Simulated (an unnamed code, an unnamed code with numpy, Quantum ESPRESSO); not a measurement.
# LaSb (invented, zincblende type): band edges in two programs, part 4 of 4

How far can the band-edge numbers of LaSb (invented, zincblende type) be trusted? Compute them twice, with different programs.

Quantum ESPRESSO 7.5 and the unnamed code; DFT PBE, scalar-relativistic, plane waves, GBRV ultrasoft pseudopotentials (the session's first sound run).

So far. Step 7 (Zone-centre phonons and dielectric response, Quantum …): The ε∞ is isotropic, 8.26. Mean Born charge (rows field, columns displacement), before the sum rule: La1 3.04, Sb2 -3.03 e. Step 8 (Modes, infrared intensities and the static constant …): The highest mode in this list at Γ, 133.1 cm⁻¹, has its largest share on Sb (53 % of the kinetic energy). The infrared spectrum is led by the line at 133 cm⁻¹ (T_2 G_15 P_4 I+R).

## (9) Bands over the whole zone, the unnamed code

This step: DFT PBE, scalar-relativistic, plane waves, PAW (unnamed code).

Input file input.yaml:

```yaml
crystal:
  lattice:
    - [0.0, 3.639674833, 3.639674833]
    - [3.639674833, 0.0, 3.639674833]
    - [3.639674833, 3.639674833, 0.0]
  atoms:
    - { symbol: La, position: [0.0, 0.0, 0.0] }
    - { symbol: Sb, position: [0.25, 0.25, 0.25] }
kpoints:
  mp_grid: { grid: [6, 6, 6] }
  band_path:
    path:
      - [[0.0, 0.0, 0.0], [-0.5, -0.5, 0.0], [-0.375, -0.375, 0.25]]
      - [[-0.375, 0.0, 0.375], [0.0, 0.0, 0.0], [0.0, 0.0, 0.5], [-0.5, -0.25, 0.25], [-0.5, -0.5, 0.0]]
    npoints: 8
hamiltonian:
  xc: pbe
scf:
  occupations: { method: gaussian, width: 0.01 }
  n_extra_bands: 8
output:
  eigenvalues: true
  boltztrap: { nscf_kmesh: [16, 16, 16] }
checkpoint:
  read: start.run
  write: ck
  compress: false
  write_wavefunctions: false
  write_every: 100000
```

Command:

```bash
$ dft run input.yaml --threads 4 --pin off --max-ram 9216MiB --backend cpu --events-out ev --progress --plain --runs-dir out
```

Numbers of over 12 decimals in the logs are rounded to 6 here.

The log of the run:

```text
Warning: checkpoint.read: basis.xc_grid differs: saved 2, current 1 (points along each axis for each point of the dense box; where the key is left out runs that use forces, runs that use the stress, dielectric runs by a finite field, finite-displacement phonons, runs of phonons.displacement_patterns under a GGA or a meta-GGA, phonons by method: dfpt, dielectric runs by the response, runs on support functions, runs on [...]
[...]
--- Band table (eV; the first three rows and the last of 16) ---
  k-point 0: bands = [... 9 lower, -2.3934, 4.4892, 4.4892, 4.4892, 6.9899, 7.5240, 7.5240, 7.5240, ... 4 higher]
  k-point 1: bands = [... 9 lower, -2.2836, 4.2871, 4.5756, 4.5756, 7.2196, 7.4931, 7.4931, 7.5133, ... 4 higher]
  k-point 2: bands = [... 9 lower, -2.0674, 4.1515, 4.7311, 4.7311, 7.3592, 7.4452, 7.4452, 7.4888, ... 4 higher]
  k-point 15: bands = [... 9 lower, -1.8126, 4.0589, 4.8629, 5.3988, 6.7331, 7.4280, 7.4641, 7.5150, ... 4 higher]
[key lines of the parts left out:]
SCF converged after 3 iterations
Free energy (F): -12736.051828 eV
Fermi energy:    6.065952 eV
```

The job ended after 6.5 s (4 threads of Arm Neoverse V1, shared host; peak memory 0.44 GiB).

Numbers from this step:

```yaml
free_energy: -12736.0518 eV
energy_per_atom: -6368.0259 eV
gap_on_the_ground_state_mesh: 1.334 eV
direct_gap_on_the_ground_state_mesh: 1.334 eV
```

Electronic bands along the path, in eV, zero at the Fermi level of the run; v1 is the highest filled band, c1 the lowest empty one:

```tsv
point	v3	v2	v1	c1	c2	c3	c4
Γ	-1.58	-1.58	-1.58	0.92	1.46	1.46	1.46
halfway	-2.12	-1.22	-1.22	0.95	1.34	1.44	1.47
X	-2.33	-0.68	-0.68	0.72	1.35	1.41	1.46
halfway	-2.24	-0.80	-0.73	0.70	1.36	1.40	1.46
U	-2.00	-1.10	-0.87	0.70	1.38	1.39	1.45
jump to K	-2.00	-1.10	-0.87	0.70	1.38	1.39	1.45
halfway	-1.91	-1.38	-1.34	1.28	1.31	1.39	1.45
Γ	-1.58	-1.58	-1.58	0.92	1.46	1.46	1.46
halfway	-1.89	-1.41	-1.41	1.25	1.40	1.40	1.44
L	-1.86	-1.27	-1.27	1.30	1.37	1.38	1.38
halfway	-1.74	-1.48	-1.03	1.03	1.36	1.40	1.43
W	-1.67	-1.60	-0.66	0.65	1.36	1.40	1.45
halfway	-2.15	-1.00	-0.67	0.68	1.36	1.40	1.45
X	-2.33	-0.68	-0.68	0.72	1.35	1.41	1.46
```

The path shows a direct gap of 1.31 eV (valence top at W, conduction bottom at W).

## (10) Effective masses, the unnamed code

input.yaml, the sections that differ from step 9:

```yaml
kpoints:
  mp_grid: { grid: [6, 6, 6] }
output:
  eigenvalues: true
  eigenstates:
    kpoints:
      - [0.25, -0.5, -0.25]
      - [0.25, -0.495365822, -0.245365822]
      - [0.254634178, -0.5, -0.245365822]
      - [0.254634178, -0.495365822, -0.25]
      - [0.253276859, -0.496723141, -0.243446283]
      - [0.246723141, -0.496723141, -0.25]
      - [0.253276859, -0.493446283, -0.246723141]
      - [0.246723141, -0.5, -0.246723141]
      [... 204 more points cut here ...]
# crystal, hamiltonian, scf, checkpoint: as in step 9
```

The log of the run:

```text
[...]
Crystal: 2 atoms, lattice volume = 96.431 Å³
Basis set: ecut = 420 eV, 1893 PW (Γ)
Bands: 21, of which v1, the nominal top of the filled ones, is band 13 counted from 1 (12 counted from 0)
Symmetry: 24 space group operations
[...]
k-points: 16 of 216 (time reversal used)
[...]
--- Band table (eV; the first three rows and the last of 16) ---
  k-point 0: bands = [... 9 lower, -2.3934, 4.4892, 4.4892, 4.4892, 6.9899, 7.5240, 7.5240, 7.5240, ... 4 higher]
  k-point 1: bands = [... 9 lower, -2.2836, 4.2871, 4.5756, 4.5756, 7.2196, 7.4931, 7.4931, 7.5133, ... 4 higher]
  k-point 2: bands = [... 9 lower, -2.0674, 4.1515, 4.7311, 4.7311, 7.3592, 7.4452, 7.4452, 7.4888, ... 4 higher]
  k-point 15: bands = [... 9 lower, -1.8126, 4.0589, 4.8629, 5.3988, 6.7331, 7.4280, 7.4641, 7.5150, ... 4 higher]
[key lines of the parts left out:]
SCF converged after 3 iterations
Free energy (F): -12736.051828 eV
Fermi energy:    6.065952 eV
```

Run time: 8.1 s. Hardware: 4 threads; peak memory 0.49 GiB; 31 s of CPU time.

This step gave:

| Quantity | Value |
| --- | --- |
| gap | 1.313 eV |
| least direct gap at the extrema | 1.313 eV |

Principal masses from central differences at 0.008 and 0.03 1/Å; none where several bands meet, where no mass tensor could be fitted or where the gap at the point is too small for a parabola; further search points (duplicates, points on the flank of a listed extremum, points without a mass tensor) are left out. Band extrema:

```tsv
band	point	k1	k2	k3	valleys in the zone	degeneracy	E - E_VBM (eV)	direct gap there (eV)	m1 (m_e)	m2 (m_e)	m3 (m_e)	DOS mass of one valley (m_e)	conductivity mass (m_e)	non-parabolicity (1/eV)
conduction	W	0.25	-0.5	-0.25	6	1	1.313	1.313	0.821	0.821	4.56	1.45	1.13	-
conduction	Γ-X 0.82	0	0.4082	0.4082	6	1	1.36	1.487	1.24	1.24	1.51	1.32	1.32	-
valence	W	0.25	-0.5	-0.25	6	1	0	1.313	0.66	0.66	13.9	1.82	0.967	-
```

Cartesian directions of the cell. Directional masses, by row:

```tsv
band	point	branch from the edge	offset from the edge (eV)	m along 100 (m_e)	m along 010 (m_e)	m along 001 (m_e)	m along 110 (m_e)	m along 101 (m_e)	m along 011 (m_e)	m along 111 (m_e)
conduction	W	1	0	0.82	4.49	0.82	1.39	0.82	1.39	1.13
conduction	Γ-X 0.82	1	0	1.5	1.24	1.24	1.36	1.36	1.24	1.32
valence	W	1	0	0.66	14.1	0.66	1.26	0.66	1.26	0.967
```

The refined gap is 1.313 eV, 21 meV under the value on the ground-state mesh, which misses an extremum. Spin–orbit coupling is left out, and with these heavy atoms it can move the edges and change the masses.

## (11) Transport from the interpolated bands, the unnamed code

This step: DFT PBE, scalar-relativistic, plane waves, PAW (unnamed code with numpy post-processing).

Numbers from this step:

```
hole density-of-states mass at 300 K     : 6.64 m_e, all valleys
electron density-of-states mass at 300 K : 7.19 m_e, all valleys; rough where light
gap used                                 : 1.313 eV
```

Mean of the diagonal. Seebeck coefficient against n-type doping:

```tsv
n-type doping (cm^-3)	300 K (μV/K)	600 K (μV/K)	900 K (μV/K)
1.0e17	-940	-991	32.2
1.0e18	-742	-798	-551
3.0e18	-647	-703	-683
1.0e19	-543	-599	-618
3.0e19	-449	-504	-527
1.0e20	-346	-401	-424
3.0e20	-254	-306	-328
1.0e21	-155	-201	-223
```

Mean of the diagonal. Seebeck coefficient against p-type doping:

```tsv
p-type doping (cm^-3)	300 K (μV/K)	600 K (μV/K)	900 K (μV/K)
1.0e17	913	972	226
1.0e18	715	776	649
3.0e18	620	681	691
1.0e19	516	578	609
3.0e19	422	483	516
1.0e20	319	379	413
3.0e20	225	285	318
1.0e21	127	182	215
```

Settings: bands on 16×16×16 points, 940 star functions (5 a point), sums on 99×99×99; no shift of the gap.

The thermal density-of-states mass of electrons, 7.2 mₑ, differs from 4.8 mₑ from the curvature and the valley count: further valleys within a few kT add their states.

## (12) Deformation potentials, the unnamed code

Numbers from this step:

* bulk modulus: 32.6 GPa
* conduction volume potential: 3.409 eV, from the deepest semicore band
* valence volume potential: 2.386 eV, from the deepest semicore band
* C11: 33.3 GPa
* C12: 32.2 GPa
* C44: 3.4 GPa
* Ξu of the Δ valleys: -2.282 eV, Herring-Vogt Xi_u of that conduction valley
* effective acoustic potentials: 3.41 eV, electrons, as the scattering model takes them: the volume part, with a shear part where a uniaxial potential or b and d were obtained; below cubic symmetry the r.m.s. over the strain directions that were run, each counted once
* pressure coefficient of the gap: -31.4 meV/GPa

Central differences at +-0.005; hydro per unit volume strain; trig: xy = yz = xz; mean over a degenerate set; potential at the nuclei: smooth potential under a Gaussian of 0.2 Å, mean over atoms; neither reference gives absolute potentials. Deformation, by row:

```tsv
strain	band	point	kx (Å⁻¹)	ky (Å⁻¹)	kz (Å⁻¹)	dE/d(strain), from the electrostatic potential at the nuclei (eV)	the same from the deepest semicore band (eV)	lowest branch less the mean (eV)	highest branch less the mean (eV)
hydro	conduction	W	-0.863	-0.432	0	2.004	3.409	-	-
hydro	conduction	(0.13,-0.53,-0.34)	-0.863	-0.284	0.054	1.956	3.36	-	-
hydro	conduction	Γ-X 0.82	0.705	0	0	1.891	3.295	-	-
hydro	valence	W	-0.863	-0.432	0	0.982	2.386	-	-
zz	conduction	W	-0.863	-0.432	0	1.612	3.031	-	-
zz	conduction	W	-0.863	0	-0.432	2.729	4.148	-	-
zz	conduction	(0.13,-0.53,-0.34)	-0.863	-0.284	0.054	2.173	3.592	-	-
zz	conduction	(0.13,-0.53,-0.34)	-0.863	0.054	-0.284	2.638	4.057	-	-
zz	conduction	(0.13,-0.53,-0.34)	-0.284	0.054	-0.863	0.997	2.416	-	-
zz	conduction	Γ-X 0.82	0.705	0	0	2.632	4.051	-	-
zz	conduction	Γ-X 0.82	0	0	0.705	0.35	1.769	-	-
zz	valence	W	-0.863	-0.432	0	1.673	3.092	-	-
zz	valence	W	-0.863	0	-0.432	-0.449	0.97	-	-
trig	conduction	W	-0.863	-0.432	0	-0.001	-0.003	-	-
trig	conduction	(0.13,-0.53,-0.34)	-0.863	-0.284	0.054	0.138	0.137	-	-
trig	conduction	Γ-X 0.82	0.705	0	0	-0.008	-0.01	-	-
trig	valence	W	-0.863	-0.432	0	-0.002	-0.004	-	-
```

One per cent more volume, by uniform scaling, moves the gap of 1.31 eV by +10 meV.

## (13) Zone-centre phonons and dielectric response, the unnamed code

The force constants come from the linear response of the density to a displacement.

This step: DFT PBE, scalar-relativistic, plane waves, PAW (unnamed code).

input.yaml, the sections that differ from step 10:

```yaml
scf:
  occupations: { method: fixed }
output:
  eigenvalues: true
phonons:
  method: dfpt
  dielectric: true
  rigid_motions: translations
# crystal, kpoints, hamiltonian: as in step 10
# checkpoint: removed
```

The log of the run:

```text
[...]
Crystal: 2 atoms, lattice volume = 96.431 Å³
Basis set: ecut = 420 eV, 1893 PW (Γ), exchange–correlation on 72×72×72 points (8 copies of the dense FFT grid, shifted against one another)
Bands: 17, of which v1, the nominal top of the filled ones, is band 13 counted from 1 (12 counted from 0)
Symmetry: 24 space group operations
k-points: 46 of 216 (irreducible under 4 space group operations, time reversal used)
[...]
optical modes at Γ + LO–TO along q̂ = [1.0000, 0.0000, 0.0000]:
      ω (cm⁻¹)  modes    IR ((D/Å)²/amu)
[...]
optical modes at Γ + LO–TO along q̂ = [0.0000, 1.0000, 0.0000]:
      ω (cm⁻¹)  modes    IR ((D/Å)²/amu)
        132.36      2             6.6574
        162.30      1             3.3287
  optical modes at Γ + LO–TO along q̂ = [0.0000, 0.0000, 1.0000]:
      ω (cm⁻¹)  modes    IR ((D/Å)²/amu)
        132.36      2             6.6574
        162.30      1             3.3287
[key lines of the parts left out:]
SCF converged after 8 iterations
Free energy (F): -12736.051821 eV
Fermi energy:    5.398807 eV
```

The job ended after 24 s (4 threads; peak memory 0.73 GiB).

Numbers from this step:

| Quantity | Value |
| --- | --- |
| VBM k | -0.5, 0.1667, -0.3333 |
| CBM k | -0.5, 0.1667, -0.3333 |
| Γ frequencies | 0, 0, 0, 132.4, 132.4, 132.4 cm⁻¹ (negative: imaginary), no LO-TO term |
| point group | -43m |

ε∞:

```
8.34 0.00 0.00
0.00 8.34 0.00
0.00 0.00 8.34
```

ε₀ (ions relaxed, fixed cell):

```
12.55  0.00  0.00
 0.00 12.55  0.00
 0.00  0.00 12.55
```

Born charge (rows field, columns displacement) (e), principal values of the symmetric part by kind of site:

```tsv
atom	atoms with these values	low	middle	high	mean
La1	1	3.06	3.06	3.06	3.06
Sb2	1	-3.06	-3.06	-3.06	-3.06
```

In full for La1:

```
3.06 0.00 0.00
0.00 3.06 0.00
0.00 0.00 3.06
```

The ions raise the dielectric constant from 8.34 to 12.5, as means over the axes. At Γ itself the modes leave out the LO-TO term; with it the longitudinal polar modes lie above their transverse partners.

## (14) Outcome

| Item | Value |
| --- | --- |
| gap | 1.31 (Quantum ESPRESSO), 1.31 (unnamed code) eV |
| electron conductivity mass | 1.06 (Quantum ESPRESSO), 1.13 (unnamed code) mₑ |
| Seebeck, n-type 1e19 cm⁻³, 300 K | -538 (Quantum ESPRESSO), -543 (unnamed code) µV/K |
| Seebeck, p-type 1e19 cm⁻³, 300 K | 516 (Quantum ESPRESSO), 516 (unnamed code) µV/K |
| volume deformation potential of the gap | 1.02 (Quantum ESPRESSO), 1.02 (unnamed code) eV |
| pressure coefficient of the gap | -31.2 (Quantum ESPRESSO), -31.4 (unnamed code) meV/GPa |
| bulk modulus | 32.8 (Quantum ESPRESSO), 32.6 (unnamed code) GPa |
| C44 | 3.6 (Quantum ESPRESSO), 3.4 (unnamed code) GPa |
| ε∞ | 8.26 (Quantum ESPRESSO), 8.34 (unnamed code) |
| static dielectric constant | 12.3 (Quantum ESPRESSO), 12.5 (unnamed code) |

**Reading.** The gaps differ by 5 meV. Among the quantities of the table that exceed 0.2 in their units, and the masses, the largest relative difference is in the electron conductivity mass (6 %), and the median over these 10 is 0.8 %. The programs use different potentials, which explains part of the differences. Potentials of a single edge depend on each program's reference level, so only differences of edges are ranked here. The runs shown took (CPU time) 2.4 min in the unnamed code, on shared hosts. The structure was relaxed in Quantum ESPRESSO beforehand. The strained runs behind the potentials are not shown. Semilocal functionals usually give gaps that are too small, and light masses that are too light along with them. Spin–orbit coupling is left out, which can shift and split bands of the heavier elements. The structure was built on a prototype and is not known to exist; its stability against other structures was not tested.

[Launcher and loader lines and one remark on files are left out of these logs.]

[Logs are printed without paths, hosts, clocks, repeated set-up lines and the standing remarks that a program may print on its own settings, such as how far it seeks lower states.]

[Hosts, paths, dates, database ids (printed as entryN), source tags and the programs' standing remarks are cut or masked in the printed files.]
